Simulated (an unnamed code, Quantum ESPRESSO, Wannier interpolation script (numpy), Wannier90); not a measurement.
# 1T MoClI monolayer: Hall conductivities by two programs, part 3 of 3

Aim: run one cell of 1T MoClI monolayer through two programs and see how far the Hall conductivities agree.

unnamed code, and Quantum ESPRESSO with Wannier90; PBE with U = 1 eV on Mo, plane waves, spinors with spin–orbit coupling; Wannier interpolation.

So far. Step 7 (Berry-phase sums): On the meshes from coarse to fine the spin Hall component z:xy at 300 K reads -0.176, -0.177 and -0.178 (hbar/e) e²/h. The last step changes it by under 1 %, so at the Fermi energy the sum has settled for this model. Step 8 (The state with spin–orbit coupling, Quantum ESPRESSO): The run ends ferromagnetic, in the typed pattern.

### 12. Berry-phase sums

Level of this step: Wannier interpolation of PBE+U plane-wave DFT on spinors with spin-orbit coupling, PseudoDojo norm-conserving fully relativistic potentials; rigid bands, intrinsic parts; majority spin along the axis (Wannier interpolation script (numpy)).

The same sums are made on Wannier90's model.

A script takes Wannier90's subspace and gauge as they are, with no iterations of its own, and reads the exact spin matrices. Pairs of states closer than 0.02 eV are damped in the spin and orbital sums (the key broadening serves the optics alone). Meshes are rounded to multiples of the Wannier mesh, and the results are averaged over the point group, which imposes its zeros and equalities. The cell holds 16.1 Å along the normal, vacuum included. Logs give S/cm of that cell; tables and results give the sheet's conductance, and components with a current or field along the normal have no meaning. The axis is that of the majority spin, which the programs print as a positive magnetization.

Contents of berry.in:

```
seed = w
model = wannier90
reduce_mesh = true
fermi_energy = 1.23927
temperature = 300
threads = 4
electrons = 20
moments = -0.000 0.000 1.514  0.000 -0.000 0.023  0.000 -0.000 -0.001
meshes = 48 48 1  104 104 1  160 160 1
outer_window = -16.23 18.09
frozen_window = -16.23 3.42
broadening = 0.2
plane = -0.5 -0.5 -0.0  1 0 0  0 1 0
plane_points = 61
node_window = 0.2
node_mesh = 14
```

Started as:

```sh
python berry.py berry.in
```

The log of the run:

```text
Wannier interpolation of Berry-phase quantities

 bands 94, functions 28, k-points 16 (4 4 1), neighbours 8
 states in the outer window: 80 to 93; frozen: 25 to 27
 subspace: Omega_I = 33.8010 A^2 [...]; least singular value of the projections 1.75e-01; [...]; share on the trial orbitals 0.9244
 total spread 39.1875 A^2
   n      centre (A)                     spread (A^2)
   1    0.0000    0.0011    7.1218     3.0513
   2    0.0000    0.0027    6.8370     1.7445
   3    0.0000    0.0018    8.2321     1.3671
   4    0.0001    0.0143    8.2843     1.5322
   5    0.0000    0.0098    8.1223     1.4893
   6    0.0000    0.0200    8.1061     1.5903
[...]
sums are averaged over 6 operations of the point group (3 with time reversal)
 Fermi level of the model for 20 electrons at 300 K: 1.2493 eV (+10 meV from the typed one)
 model ready after 1 s

 anomalous Hall conductivity at the Fermi level (S/cm)
   mesh            T = 0: yz          zx          xy    |  T: yz          zx          xy       seconds   points summed
   48   48    1          0.0         0.0       -85.9  |         0.0         0.0       -81.1       0.9      2304
  104  104    1          0.0         0.0       -79.9  |         0.0         0.0       -77.2       0.8      2016
  160  160    1          0.0         0.0       -71.5  |         0.0         0.0       -77.3       1.7      4592
 mesh 48 48 1: spin Hall z:xy x:yz y:zx     -40.9      -1.9      -2.5; orbital      -5.8     -53.0      -0.9; Nernst   0.000   0.000  -0.220
 mesh 104 104 1: spin Hall z:xy x:yz y:zx     -39.9      -1.9      -2.5; orbital      -9.0     -53.1       2.2; Nernst   0.000   0.000  -0.208
 mesh 160 160 1: spin Hall z:xy x:yz y:zx     -39.9      -1.9      -2.5; orbital      -9.0     -53.1       2.2; Nernst   0.000   0.000  -0.210
 largest part removed by the averaging on the shifted mesh 48 48 1 (noise of model and mesh): ahc 0, shc 0, ohc 5

 at the Fermi level, T = 300 K: states below 20.000, density of states 0.938 /eV a cell
 anomalous Nernst conductivity yz zx xy (A/(m K)):     0.000     0.000    -0.210
 plasma energies xx yy zz (eV):    1.502    1.502    0.000
 spin moment of the model (muB):    0.000    0.000    1.997
 orbital moment about the atoms (muB):   0.0000   0.0000   0.0635
 spin Hall conductivity ((hbar/e) S/cm); rows current, columns field
   x         0.4        0.0        0.0
             0.0       -0.4       -1.9
             0.0        2.5        0.0
   y         0.0       -0.4        1.9
            -0.4        0.0        0.0
            -2.5        0.0        0.0
   z         0.0      -39.9        0.0
            39.9        0.0        0.0
             0.0        0.0        0.0
 orbital (atom-centred) Hall conductivity ((hbar/e) S/cm); rows current, columns field
   x        74.4        0.0        0.0
             0.0      -74.4      -53.1
             0.0       -2.2        0.0
   y         0.0      -74.4       53.1
           -74.4        0.0        0.0
             2.2        0.0        0.0
   z         0.0       -9.0        0.0
             9.0        0.0        0.0
             0.0        0.0        0.0
[...]
curvature map on 61 x 61 points: largest |Omega| x y z (A^2)        1.6        1.8       81.8

 touching points of neighbouring bands within 0.2 eV: 0 found (0 s; the search isn't exhaustive)
    k (fractional)              lower band  E-EF (eV)  Chern number

 done after 6 s
```

Wall time 6.4 s (4 threads of Arm Neoverse V2, shared host); peak memory 0.14 GiB.

The model follows the run's bands within 1.5 eV of the Fermi energy to 20 meV r.m.s. and 91 meV at worst, inside the 50 and 400 meV that were set as limits.

On the meshes from coarse to fine the Hall conductance at 300 K reads -0.338, -0.321 and -0.322 e²/h. The last step changes it by under 1 %, so at the Fermi energy the sum has settled for this model.

On the meshes from coarse to fine the spin Hall component z:xy at 300 K reads -0.170, -0.166 and -0.166 (hbar/e) e²/h. The last step changes it by under 1 %, so at the Fermi energy the sum has settled for this model.

### 13. The two chains compared

Potentials: norm-conserving in the unnamed code, norm-conserving in Quantum ESPRESSO (PseudoDojo in both, but not the same files for I). Cutoffs 870 and 925.2 eV, self-consistent meshes 6×6×1 and 6×6×1, smearing 0.05 and 0.05 eV. U acts on each program's own orbitals.

```csv
quantity,unnamed code,Quantum ESPRESSO
"Hall conductivity, xy (e²/h)",-0.373,-0.322
"Nernst conductivity, xy (nA/K)",-0.346,-0.339
spin Hall conductivity ((hbar/e) e²/h),-0.178,-0.166
"miss along the path near the Fermi energy, r.m.s. (eV)",0.01953,0.0195
```

The runs together. Anomalous Hall conductivity against shift of the Fermi energy, zero at the neutral filling:

| shift of the Fermi energy (eV) | unnamed code (e²/h) | Quantum ESPRESSO (e²/h) |
| --- | --- | --- |
| -1.50 | 0.183 | 0.246 |
| -1.35 | 0.572 | 0.506 |
| -1.20 | 0.115 | 0.149 |
| -1.05 | 0.155 | 0.166 |
| -0.95 | 0.007 | 0.009 |
| -0.80 | -0.003 | 0 |
| -0.65 | -0.009 | -0.005 |
| -0.50 | -0.02 | -0.017 |
| -0.35 | -0.278 | -0.264 |
| -0.20 | -0.134 | -0.194 |
| -0.05 | -0.441 | -0.395 |
| 0.00 | -0.373 | -0.322 |
| 0.05 | -0.319 | -0.275 |
| 0.20 | -0.343 | -0.336 |
| 0.35 | -0.508 | -0.545 |
| 0.50 | -0.505 | -0.829 |
| 0.65 | -1.09 | -0.967 |
| 0.80 | -0.06 | -0.147 |
| 0.95 | 0.016 | -1.19 |
| 1.05 | -0.944 | -1.87 |
| 1.20 | -0.177 | -0.403 |
| 1.35 | -0.082 | 0.06 |
| 1.50 | 0.416 | 0.514 |

### 14. Size in conductance quanta

The log gives -77.3 S/cm for a cell 16.13 Å high. A sheet's conductance is that value times the height: -77.3 S/cm × 16.13×10⁻⁸ cm = -1.246×10⁻⁵ S. One quantum is e²/h = 3.874×10⁻⁵ S, so the sheet carries -0.322 e²/h, whatever the vacuum.

### 15. Outcome

```yaml
hall_conductivity_xy_dft: -0.373 e²/h
hall_conductivity_xy_quantum_espresso: -0.322 e²/h
spin_hall_conductivity_dft: -0.178 (hbar/e) e²/h
spin_hall_conductivity_quantum_espresso: -0.166 (hbar/e) e²/h
direct_gap_above_the_lowest_28_bands: open
chern_numbers_of_the_planes: 1
```

The Hall conductivities, -0.373 and -0.322, differ by 14 % of the larger. A finite Chern number means a quantised Hall conductance where the Fermi energy lies in the gap. But these bands overlap the next ones in energy by 0.87 eV, so the system conducts: the index belongs to the lowest 28 bands, and no quantised response follows. A mesh can miss a narrow touching and give a false number, so a finite value wants a check on a finer mesh. Semilocal functionals can invert narrow gaps falsely. The spin Hall conductivities, -0.178 and -0.166, differ by 6.7 % of the larger. A shift of the Fermi energy by ±0.1 eV moves the largest component of the unnamed-code model between -0.441 and -0.303 e²/h. Over the scan the two curves (xy) lie furthest apart at a shift of 0.90 eV (0.916 against -0.856), which is 95 % of the larger curve's peak. Both models are summed by one script on like meshes, so this tests the states and the Wannier functions, not the sum. The spin operators differ too: projected for the unnamed code, exact for Quantum ESPRESSO. The self-consistent runs give net moments of 2.00 and 2.00 μB a cell. In the results only the spin Hall component with the spin along the moments is given; where spin–orbit splittings are small, it also hangs on the damping of close pairs (0.02 eV here). Only the intrinsic part is computed; wherever there are carriers, scattering adds side-jump and skew parts of either sign. The typed magnetic state was kept; it was not shown to be the lowest, and a real sample may order otherwise.

[Logs and program files are shortened in this print: banners, set-up blocks, solver, clock and traceback lines can be left out without a mark of their own.]

[Logs are printed without paths, hosts, clocks, repeated set-up lines and the standing remarks that a program may print on its own settings, such as how far it seeks lower states.]

[Hosts, paths, dates, database ids (printed as entryN), source tags and the programs' standing remarks are cut or masked in the printed files.]

[Where a cell is said to come from a database of computed structures, the database is the Materials Project.]

[Lattice constants of own cells that a recipe calls measured were typed without a cited source.]

[This study's Quantum ESPRESSO runs used version 7.5.]
